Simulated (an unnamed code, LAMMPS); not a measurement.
# Liquid aqueous KCl at 298 K (187 atoms): from LDA to hybrid functionals, part 3 of 4

What does exact exchange change in liquid aqueous KCl at 298 K (187 atoms)?

unnamed code; Kohn-Sham DFT, PBE, PAW (set soft_2), plane waves.

The cell: 59 O, 118 H, 5 K and 5 Cl. The network of contacts between molecules at the start is that of the classical potential that made the cell. The functional has no dispersion term. Only the Γ point is sampled, in a cell whose shortest periodic width is 13 Å.

So far. Step 6 (Functional LDA): Forces differ from the reference by 170 meV/Å r.m.s., 31 % of their size; the pressure by -1.9 GPa and the gap by -0.27 eV. Step 7 (Functional PBE0): Forces differ from the reference by 349 meV/Å r.m.s., 64 % of their size; the pressure by -2.0 GPa and the gap by +2.6 eV.

### Step 8. Functional PBEsol

PBEsol restores the gradient expansion of exchange for slowly varying densities and usually gives shorter bonds in solids than PBE.

This step: Kohn-Sham DFT, PBEsol, PAW (set soft_2), plane waves (unnamed code).

input.yaml reads:

```yaml
crystal:
  lattice:
    - [12.67501, 0.0, 0.0]
    - [0.0, 12.67501, 0.0]
    - [0.0, 0.0, 12.67501]
  atoms:
    [... the 187 atom lines of step 3 ...]
kpoints:
  mp_grid: { grid: [1, 1, 1] }
hamiltonian:
  xc: pbesol
scf:
  occupations: { method: fermi_dirac, width: 0.025 }
output:
  forces: true
  stress: true
  populations: true
  dos:
    method: { smearing: { sigma: 0.08 } }
    de: 0.1
    projected: { site_lists: { Cl: [Cl], H: [H], K: [K], O: [O] } }
  eigenvalues: true
```

Launch:

```bash
dft run input.yaml --threads 5 --pin off --max-ram 81920MiB --backend cuda --events-out ev --progress --plain --runs-dir out
```

Numbers of over 12 decimals in the logs are rounded to 6 here.

The log of the run:

```text
[...]
GPU FFT provider: cuFFT
GPU libraries: cuBLAS 13.8.2, cuFFT 12.4.0, cuSOLVER 12.3.4
Crystal: 187 atoms, lattice volume = 2036.315 Å³
Basis set: ecut = 420 eV, 39607 PW (Γ), exchange–correlation on 180×180×180 points (8 copies of the dense FFT grid, shifted against one another)
Bands: 463, of which v1, the nominal top of the filled ones, is band 276 counted from 1 (275 counted from 0)
Symmetry: 1 space group operations
[...]
k-points: 1
[...]
GPU buffer pool allocated for 729000 grid points (all kernels)
[...]
SCF iter   1: F=—  HF=-47864.618625 eV  |F-HF|=—  |Δ(HF+E_count)|=         —  Δρ=5.81e-3  dr2=5.83e-1  ethr=1.77e-3  ⟨swp⟩=6.0  Hψ=2158  notcnv=0  defer=105
[...]
SCF iter   8: F=—  HF=-47864.405459 eV  |F-HF|=—  |Δ(HF+E_count)|=   4.90e-6  Δρ=6.85e-6  dr2=7.51e-7  ethr=4.78e-10  ⟨swp⟩=2.0  Hψ=551  notcnv=0  defer=183
SCF iter   9: F=-47864.405460 eV  HF=-47864.405460 eV  |F-HF|=2.36e-8  |Δ(HF+E_count)|=   2.53e-7  Δρ=2.28e-6  dr2=9.38e-8  ethr=1.81e-11  ⟨swp⟩=15.0  Hψ=3193  notcnv=0
SCF 1 converged in 9 iterations: F = -47864.405460 eV  dr2 = 9.38e-8
[...]
SCF converged after 9 iterations
Free energy (F): -47864.405460 eV
[...]
Internal energy: -47864.405460 eV  (E = F + TS)
E sigma→0 (E₀):  -47864.405460 eV
Fermi energy:    0.431178 eV
[...]
Σ components = -47864.405460   (vs F -47864.405460, Δ=0.00e0)
--- Forces (eV/Å), atoms counted from 1 ---
  atom   1  O     -0.02393450     0.32706389    -0.31355100
  atom   2  H      0.61670748    -0.43728371    -0.16191213
  atom   3  H     -0.20801149     0.38362367     0.51286596
  atom   4  O     -0.77926292     0.01266065     0.42292463
[...]
atom 187  Cl     0.48998896    -0.06883392    -0.20413304
  max |Σ_I F_I| component: 8.43e-5 eV/Å
--- Stress (GPa, compression-positive) ---
       -1.897410       0.392936      -0.361638
        0.392936      -2.031409       0.071478
       -0.361638       0.071478      -1.846572
  P = ⅓ Tr σ = -1.9251 GPa (-19.251 kbar)
--- Band table (eV) ---
[...]
--- Löwdin populations: 187 sites ---
  site symbol       q [e]
     0      O      6.6689
     1      H      0.6491
     2      H      0.6183
[...]
186     Cl      7.5226
  spilling = 0.009813 (of n_electrons = 552.000000)
```

Wall time 5.8 s (1 × NVIDIA H100 80GB HBM3 with 5 threads of AMD EPYC 7R13 (Zen 3), shared host); peak memory 1.3 GiB; 7.5 s of CPU time.

That memory is the host's; the program planned up to 5.3 GiB on the GPU.

Forces differ from the reference by 100 meV/Å r.m.s., 18 % of their size; the pressure by -0.69 GPa and the gap by -0.027 eV.

### Step 9. Functional B3LYP

B3LYP mixes in a fifth of exact exchange at all ranges, with LYP correlation.

This step: Kohn-Sham DFT, B3LYP, PAW (set soft_2), plane waves (unnamed code).

Changes to input.yaml since step 8:

```diff
@@ -10,3 +10,3 @@
 hamiltonian:
-  xc: pbesol
+  xc: b3lyp
 scf:
```

The log of the run:

```text
[...]
GPU FFT provider: cuFFT
GPU libraries: cuBLAS 13.8.2, cuFFT 12.4.0, cuSOLVER 12.3.4
Crystal: 187 atoms, lattice volume = 2036.315 Å³
Basis set: ecut = 420 eV, 39607 PW (Γ), exchange–correlation on 180×180×180 points (8 copies of the dense FFT grid, shifted against one another)
Bands: 463, of which v1, the nominal top of the filled ones, is band 276 counted from 1 (275 counted from 0)
Symmetry: 1 space group operations
[...]
k-points: 1
[...]
GPU buffer pool allocated for 729000 grid points (all kernels)
[...]
SCF iter   1: F=—  HF=-49235.422394 eV  |F-HF|=—  |Δ(HF+E_count)|=         —  Δρ=2.00e-1  dr2=7.18e2  ethr=1.77e-3  ⟨swp⟩=16.0  Hψ=2979  notcnv=0
[...]
SCF iter  12: F=—  HF=-48650.925473 eV  |F-HF|=—  |Δ(HF+E_count)|=   1.70e-2  Δρ=3.66e-4  dr2=1.74e-3  ethr=2.00e-5  ⟨swp⟩=13.0  Hψ=1420  notcnv=0  defer=7
SCF iter  13: F=-48650.925217 eV  HF=-48650.925386 eV  |F-HF|=1.69e-4  |Δ(HF+E_count)|=   8.79e-5  Δρ=1.56e-4  dr2=2.98e-4  ethr=3.15e-7  ⟨swp⟩=7.0  Hψ=1030  notcnv=0  defer=6
SCF 1 stopped early in 13 iterations: F = -48650.925217 eV  dr2 = 2.98e-4
[...]
GPU FFT provider: cuFFT
GPU libraries: cuBLAS 13.8.2, cuFFT 12.4.0, cuSOLVER 12.3.4
[...]
GPU buffer pool allocated for 729000 grid points (all kernels)
[...]
Frozen-core exchange: fock
SCF iter   1: F=—  HF=-48670.797373 eV  |F-HF|=—  |Δ(HF+E_count)|=         —  Δρ=4.15e-3  dr2=2.38e-1  ethr=5.40e-7  ⟨swp⟩=20.0  Hψ=2908  notcnv=4
[...]
SCF iter   5: F=—  HF=-48670.821847 eV  |F-HF|=—  |Δ(HF+E_count)|=   1.27e-3  Δρ=1.42e-4  dr2=3.03e-4  ethr=8.43e-8  ⟨swp⟩=8.0  Hψ=1090  notcnv=0
SCF iter   6: F=-48670.821760 eV  HF=-48670.821762 eV  |F-HF|=1.99e-6  |Δ(HF+E_count)|=   8.42e-5  Δρ=2.86e-5  dr2=2.53e-5  ethr=5.15e-8  ⟨swp⟩=4.0  Hψ=834  notcnv=0
SCF 2 stopped early in 6 iterations: F = -48670.821760 eV  dr2 = 2.53e-5
[...]
hybrid outer 1: dexx = +1.059e-1 eV, tail = 1.09e-4 eV
GPU FFT provider: cuFFT
GPU libraries: cuBLAS 13.8.2, cuFFT 12.4.0, cuSOLVER 12.3.4
GPU buffer pool allocated for 729000 grid points (all kernels)
[...]
Frozen-core exchange: fock
SCF iter   1: F=—  HF=-48670.821399 eV  |F-HF|=—  |Δ(HF+E_count)|=         —  Δρ=3.24e-5  dr2=1.56e-5  ethr=9.87e-8  ⟨swp⟩=20.0  Hψ=1711  notcnv=0
[...]
SCF iter   4: F=-48670.821396 eV  HF=-48670.821396 eV  |F-HF|=2.45e-9  |Δ(HF+E_count)|=   4.20e-8  Δρ=1.07e-6  dr2=1.11e-8  ethr=3.56e-11  ⟨swp⟩=9.0  Hψ=924  notcnv=0  defer=2
SCF 3 converged in 4 iterations: F = -48670.821396 eV  dr2 = 1.11e-8
[...]
Free energy (F): -48670.821397 eV
Frozen-core exchange: fock
[...]
Internal energy: -48670.821397 eV  (E = F + TS)
E sigma→0 (E₀):  -48670.821397 eV
Fermi energy:    0.018749 eV
[...]
Σ components = -48670.821397   (vs F -48670.821397, Δ=7.28e-12)
--- Forces (eV/Å), atoms counted from 1 ---
  atom   1  O      0.57494808     0.73337104     0.07690408
  atom   2  H      0.71313821    -1.11643798    -0.50104571
  atom   3  H     -0.91577307     0.60102013     0.44151320
  atom   4  O     -1.40691930     0.49319428     0.17174017
[...]
atom 187  Cl     0.46883432    -0.05063811    -0.29339375
  max |Σ_I F_I| component: 3.29e-4 eV/Å
--- Stress (GPa, compression-positive) ---
       -2.447814       0.434746      -0.477746
        0.434746      -2.717207       0.088749
       -0.477745       0.088749      -2.422906
  P = ⅓ Tr σ = -2.5293 GPa (-25.293 kbar)
--- Band table (eV) ---
[...]
--- Löwdin populations: 187 sites ---
  site symbol       q [e]
     0      O      6.6862
     1      H      0.6411
     2      H      0.6100
[...]
186     Cl      7.5573
  spilling = 0.009741 (of n_electrons = 552.000000)
```

Run time: 51 s. Hardware: 1 × NVIDIA H100 80GB HBM3 with 5 threads; peak memory 5.2 GiB.

That memory is the host's; the program planned up to 6 GiB on the GPU.

Forces differ from the reference by 317 meV/Å r.m.s., 58 % of their size; the pressure by -1.3 GPa and the gap by +2.0 eV.

### Step 10. Other settings

Changed here: crystal.symmetry.detect = false and hamiltonian.pseudopotentials.kind = "nc".

This step: Kohn-Sham DFT, PBE, norm-conserving pseudopotentials, plane waves (unnamed code).

Changes to input.yaml since step 9:

```diff
@@ -7,2 +7,3 @@
     [... the 187 atom lines of step 3 ...]
+  symmetry: { detect: false }
 kpoints:
@@ -10,3 +11,4 @@
 hamiltonian:
-  xc: b3lyp
+  xc: pbe
+  pseudopotentials: { kind: nc }
 scf:
@@ -16,5 +18,5 @@
   stress: true
-  populations: true
+  populations: intrinsic
   dos:
-    method: { smearing: { sigma: 0.08 } }
+    method: { smearing: { sigma: 0.1 } }
     de: 0.1
```

The log of the run:

```text
[...]
GPU FFT provider: cuFFT
GPU libraries: cuBLAS 13.8.2, cuFFT 12.4.0, cuSOLVER 12.3.4
Crystal: 187 atoms, lattice volume = 2036.315 Å³
Basis set: ecut = 1240 eV, 201781 PW (Γ), exchange–correlation on 300×300×300 points (8 copies of the dense FFT grid, shifted against one another)
Bands: 463, of which v1, the nominal top of the filled ones, is band 276 counted from 1 (275 counted from 0)
Symmetry: 1 space group operations
k-points: 1
[...]
GPU buffer pool allocated for 3375000 grid points (all kernels)
[...]
SCF iter   1: F=—  HF=-35445.006941 eV  |F-HF|=—  |Δ(HF+E_count)|=         —  Δρ=1.04e-1  dr2=2.00e2  ethr=3.10e-3  ⟨swp⟩=8.0  Hψ=2697  notcnv=0  defer=121
[...]
SCF iter  11: F=—  HF=-35379.270700 eV  |F-HF|=—  |Δ(HF+E_count)|=   7.67e-7  Δρ=3.38e-6  dr2=1.69e-7  ethr=1.81e-11  ⟨swp⟩=21.0  Hψ=4145  notcnv=0
SCF iter  12: F=-35379.270700 eV  HF=-35379.270700 eV  |F-HF|=5.12e-9  |Δ(HF+E_count)|=   1.19e-8  Δρ=9.90e-7  dr2=1.52e-8  ethr=1.81e-11  ⟨swp⟩=5.0  Hψ=1708  notcnv=0
SCF 1 converged in 12 iterations: F = -35379.270700 eV  dr2 = 1.52e-8
SCF converged after 12 iterations
Free energy (F): -35379.270700 eV
[...]
Internal energy: -35379.270700 eV  (E = F + TS)
E sigma→0 (E₀):  -35379.270700 eV
Fermi energy:    0.476212 eV
[...]
Σ components = -35379.270700   (vs F -35379.270700, Δ=0.00e0)
--- Forces (eV/Å), atoms counted from 1 ---
  atom   1  O      0.14736623     0.43517193    -0.21119986
  atom   2  H      0.65116149    -0.62898523    -0.25592607
  atom   3  H     -0.42796767     0.45535343     0.49670251
  atom   4  O     -0.96580563     0.13958117     0.33937758
[...]
atom 187  Cl     0.46360268    -0.05307360    -0.24126757
  max |Σ_I F_I| component: 4.98e-5 eV/Å
--- Stress (GPa, compression-positive) ---
       -1.360400       0.417629      -0.404320
        0.417629      -1.517822       0.083815
       -0.404320       0.083815      -1.307385
  P = ⅓ Tr σ = -1.3952 GPa (-13.952 kbar)
--- Band table (eV) ---
[...]
--- intrinsic populations: 187 sites ---
  site symbol       q [e]
     0      O      6.7266
     1      H      0.6618
     2      H      0.6288
[...]
186     Cl      7.5437
  spilling = 0.000000 (of n_electrons = 552.000000)
```

The job ended after 7.4 s (1 × NVIDIA H100 80GB HBM3 with 5 threads; peak memory 2 GiB).

That memory is the host's; the program planned up to 14.2 GiB on the GPU.

Forces differ from the reference by 25 meV/Å r.m.s., 4.5 % of their size; the pressure by -0.16 GPa and the gap by -0.022 eV.

### Step 11. All settings compared

Each row is set against the plane-wave reference (Kohn-Sham DFT, PBE, PAW (set soft_2), plane waves; r.m.s. force component 0.549 eV/Å). Times are for 1 × NVIDIA H100 80GB HBM3 with 5 threads of AMD EPYC 7R13 (Zen 3), shared host. The reference's time includes grids, which some other runs skip.

| run | Δ force, r.m.s. (meV/Å) | share of r.m.s. force (%) | Δ pressure (GPa) | Δ gap (eV) | cycles | time | host memory (GiB) | planned on the GPU (GiB) |
| --- | --- | --- | --- | --- | --- | --- | --- | --- |
| reference | - | - | - | - | 9 | 3 s | 1.3 | 5.3 |
| functional HSE06 | 348 | 63.3 | -2.03 | 1.80 | 15 | 45 s | 5.2 | 6 |
| functional r2SCAN (500 eV) | 259 | 47.2 | -2.09 | 0.585 | 9 | 7.2 s | 1.7 | 6.3 |
| functional LDA | 170 | 31.0 | -1.89 | -0.274 | 10 | 4.5 s | 1.3 | 5.3 |
| functional PBE0 | 349 | 63.6 | -2.05 | 2.57 | 16 | 52 s | 5.2 | 6 |
| functional PBEsol | 99.8 | 18.2 | -0.692 | -0.0269 | 9 | 5.8 s | 1.3 | 5.3 |
| functional B3LYP | 317 | 57.8 | -1.30 | 2.02 | 23 | 51 s | 5.2 | 6 |
| crystal.symmetry.detect = false and hamiltonian.pseudopotentials.kind = "nc" | 24.8 | 4.52 | -0.162 | -0.0224 | 12 | 7.4 s | 2.0 | 14 |

### Step 12. The reference in detail

With the settings judged, the reference run is read for its physics.

Neighbours are counted within 1.21 Å (H-O), 3.18 Å (O-K), 3.57 Å (Cl-K).

Length of the force by element and coordination:

| element | coordination | atoms | mean length of the force (eV/Å) | spread | least | most |
| --- | --- | --- | --- | --- | --- | --- |
| Cl | all | 5 | 0.429 | 0.129 | 0.270 | 0.627 |
| Cl | 0 | 2 | 0.449 | 0.179 | 0.270 | 0.627 |
| Cl | 1 | 3 | 0.416 | 0.076 | 0.359 | 0.523 |
| H | all | 118 | 1.01 | 0.304 | 0.264 | 1.79 |
| K | all | 5 | 0.476 | 0.198 | 0.215 | 0.737 |
| K | 6 | 3 | 0.506 | 0.177 | 0.306 | 0.737 |
| K | 7 | 2 | 0.433 | 0.217 | 0.215 | 0.650 |
| O | all | 59 | 0.702 | 0.317 | 0.0849 | 1.48 |
| O | 2 | 34 | 0.713 | 0.323 | 0.0849 | 1.48 |
| O | 3 | 21 | 0.731 | 0.293 | 0.130 | 1.28 |
| O | 4 | 4 | 0.453 | 0.263 | 0.153 | 0.798 |

Löwdin charges by element and coordination (they lack the spilled electrons, 0.029 e an atom on average):

| element | coordination | atoms | mean charge (e) | spread | least | most |
| --- | --- | --- | --- | --- | --- | --- |
| Cl | all | 5 | -0.518 | 0.0222 | -0.552 | -0.486 |
| Cl | 0 | 2 | -0.500 | 0.0144 | -0.514 | -0.486 |
| Cl | 1 | 3 | -0.530 | 0.0177 | -0.552 | -0.509 |
| H | all | 118 | 0.382 | 0.0151 | 0.343 | 0.430 |
| K | all | 5 | 0.837 | 0.0088 | 0.824 | 0.850 |
| K | 6 | 3 | 0.832 | 0.0069 | 0.824 | 0.840 |
| K | 7 | 2 | 0.843 | 0.0071 | 0.836 | 0.850 |
| O | all | 59 | -0.699 | 0.0329 | -0.777 | -0.631 |
| O | 2 | 34 | -0.684 | 0.0265 | -0.737 | -0.631 |
| O | 3 | 21 | -0.715 | 0.0296 | -0.777 | -0.669 |
| O | 4 | 4 | -0.746 | 0.0079 | -0.754 | -0.735 |

Density of states as counts of states in windows of 1 eV (from the Fermi level), total and the larger projections:

| from (eV) | to (eV) | total | O p | H s | Cl p | K p |
| --- | --- | --- | --- | --- | --- | --- |
| -14 | -13 | 4.6 | 0.0 | 0.0 | 0.0 | 4.5 |
| -13 | -12 | 16.9 | 0.3 | 0.0 | 0.0 | 16.6 |
| -12 | -11 | 8.5 | 0.2 | 0.0 | 0.0 | 8.3 |
| -11 | -10 | 5.4 | 3.7 | 1.6 | 0.0 | 0.0 |
| -10 | -9 | 46.3 | 31.4 | 13.6 | 0.3 | 0.1 |
| -9 | -8 | 58.8 | 40.3 | 17.1 | 0.3 | 0.1 |
| -8 | -7 | 7.4 | 5.1 | 2.1 | 0.1 | 0.0 |
| -7 | -6 | 24.7 | 18.9 | 2.6 | 0.4 | 0.0 |
| -6 | -5 | 43.0 | 33.9 | 3.3 | 1.0 | 0.1 |
| -5 | -4 | 48.9 | 40.5 | 2.2 | 1.8 | 0.1 |
| -4 | -3 | 86.1 | 66.6 | 0.7 | 16.9 | 0.1 |
| -3 | -2 | 59.2 | 50.9 | 0.2 | 7.3 | 0.1 |
| -2 | -1 | 4.1 | 4.0 | 0.0 | 0.0 | 0.0 |
| -1 | 1 | 0.0 | 0.0 | 0.0 | 0.0 | 0.0 |
| 1 | 2 | 2.0 | 0.1 | 1.1 | 0.0 | 0.0 |
| 2 | 3 | 2.0 | 0.2 | 1.2 | 0.0 | 0.0 |
| 3 | 4 | 14.6 | 1.3 | 7.8 | 0.1 | 0.0 |
| 4 | 5 | 24.6 | 2.2 | 12.3 | 0.2 | 0.0 |

The curve was stored every 0.100 eV, coarse against its broadening of 0.08 eV, so these counts are rough.

Between -26 and -14 eV lie 128 more states.

The levels nearest the highest filled one (over half full), pooled over k-points and spins:

| level less the highest filled one (eV) | occupation |
| --- | --- |
| -0.389 | 2 |
| -0.365 | 2 |
| -0.34 | 2 |
| -0.162 | 2 |
| -0.130 | 2 |
| 0 | 2 |
| 3.72 | 0 |
| 4.51 | 0 |
| 4.98 | 0 |
| 5.02 | 0 |
| 5.25 | 0 |
| 5.30 | 0 |

Electrostatic potential energy in the bc plane at fractional x = 0.303, with atoms of O and H and Cl within 0.2 Å of it. With pseudopotentials it is smooth inside the atoms' cores, unlike the true potential.

Ten even steps from '0' (-36 eV) to '9' (6 eV), each cell a mean:
```
999999999999999999763004899999999999
999999988899999999999889999999999999
999999654268999999999999999999857899
999999775369999999999999999999614899
999999999999999998889999999999988999
999999999999999986102899999999999999
999999999999999996001799999999999999
999999999999999998404899999999999999
999999999997789999626999999999999999
999999999874355899888899999877899999
999999998888732788632379988621599999
999999999999988898200038988865589999
999999999999998888510169999987479999
999999999997443158877799999999899999
999999999982001478999999999999998789
899999999996237999998899999999985346
898436999999999999998889999999998612
996003899999999999999876799999999988
998647999999999999999972589999999999
999878999999999999999998899999889999
999999999999889999999999999985148999
999999999998516999999999999997568889
999999999999768999888766799999999999
999999999999999998411002799999999999
```
Columns run along b (12.7 Å; values clipped at the 3rd and 97th percentile), rows up along c (12.7 Å). Atoms in or near the plane, at fractional coordinates: O at (0.35, 0.38), H at (0.42, 0.42), H at (0.84, 0.13), H at (0.25, 0.87), H at (0.87, 0.86), H at (0.38, 0.57), H at (0.96, 0.32), O at (0.60, 0.99), H at (0.53, 0.01), O at (0.53, 0.74), H at (0.53, 0.66), Cl at (0.56, 0.51).

Valence density in the bc plane at fractional x = 0.303, with atoms of O and H and Cl within 0.2 Å of it. It is the smooth field of the valence electrons, not physical close to the nuclei.

Values in e/Å³, 13 rows by 16 columns, each cell a mean:
```
0.0 0.0 0.1 0.2 0.1 0.0 0.1 0.1 0.3 2.5 1.3 0.1 0.0 0.0 0.1 0.1
0.0 0.0 0.6 1.2 0.6 0.1 0.1 0.0 0.0 0.1 0.1 0.0 0.0 0.3 0.6 0.1
0.0 0.0 0.1 0.2 0.1 0.1 0.1 0.3 1.2 0.4 0.0 0.0 0.0 0.1 0.1 0.0
0.0 0.0 0.0 0.0 0.0 0.0 0.0 0.6 4.5 1.4 0.0 0.0 0.0 0.0 0.0 0.0
0.0 0.0 0.0 0.0 0.4 0.9 0.2 0.1 0.8 0.3 0.0 0.0 0.1 0.1 0.0 0.0
0.0 0.1 0.2 0.2 0.4 1.1 0.6 0.2 0.8 0.8 0.2 0.2 1.5 1.3 0.1 0.0
0.0 0.0 0.1 0.1 0.1 0.1 0.2 0.3 1.3 1.4 0.4 0.1 0.5 0.8 0.1 0.0
0.0 0.0 0.0 0.0 0.3 3.1 1.8 0.3 0.3 0.4 0.1 0.0 0.0 0.1 0.4 0.2
0.1 0.5 0.4 0.0 0.2 2.3 0.9 0.1 0.1 0.2 0.1 0.0 0.0 0.2 1.2 1.0
0.2 2.7 1.9 0.1 0.0 0.1 0.1 0.0 0.1 0.5 0.5 0.1 0.0 0.0 0.1 0.2
0.0 0.3 0.3 0.0 0.1 0.2 0.1 0.0 0.0 0.1 0.2 0.1 0.1 0.3 0.2 0.0
0.1 0.1 0.0 0.0 0.0 0.3 0.4 0.1 0.0 0.1 0.1 0.0 0.1 1.0 0.6 0.1
0.1 0.2 0.1 0.0 0.0 0.1 0.4 0.2 0.6 2.7 1.6 0.1 0.0 0.1 0.1 0.0
```
Columns run along b (12.7 Å), rows up along c (12.7 Å). Atoms in or near the plane, at fractional coordinates: O at (0.35, 0.38), H at (0.42, 0.42), H at (0.84, 0.13), H at (0.25, 0.87), H at (0.87, 0.86), H at (0.38, 0.57), H at (0.96, 0.32), O at (0.60, 0.99), H at (0.53, 0.01), O at (0.53, 0.74), H at (0.53, 0.66), Cl at (0.56, 0.51).

Mean Löwdin charges: Cl -0.52, H +0.38, K +0.84, O -0.70 e (they miss 0.99 % of the electrons, so they add up to more than the cell's charge). The largest share in the top eV of filled states is O p (90 % of the projected weight), and in the lowest eV of empty states H s (63 % of the projected weight).

(Part 3 of 4 ends here.)

[Logs are printed without paths, hosts, clocks, repeated set-up lines and the standing remarks that a program may print on its own settings, such as how far it seeks lower states.]

[Hosts, paths, dates, database ids (printed as entryN), source tags and the programs' standing remarks are cut or masked in the printed files.]
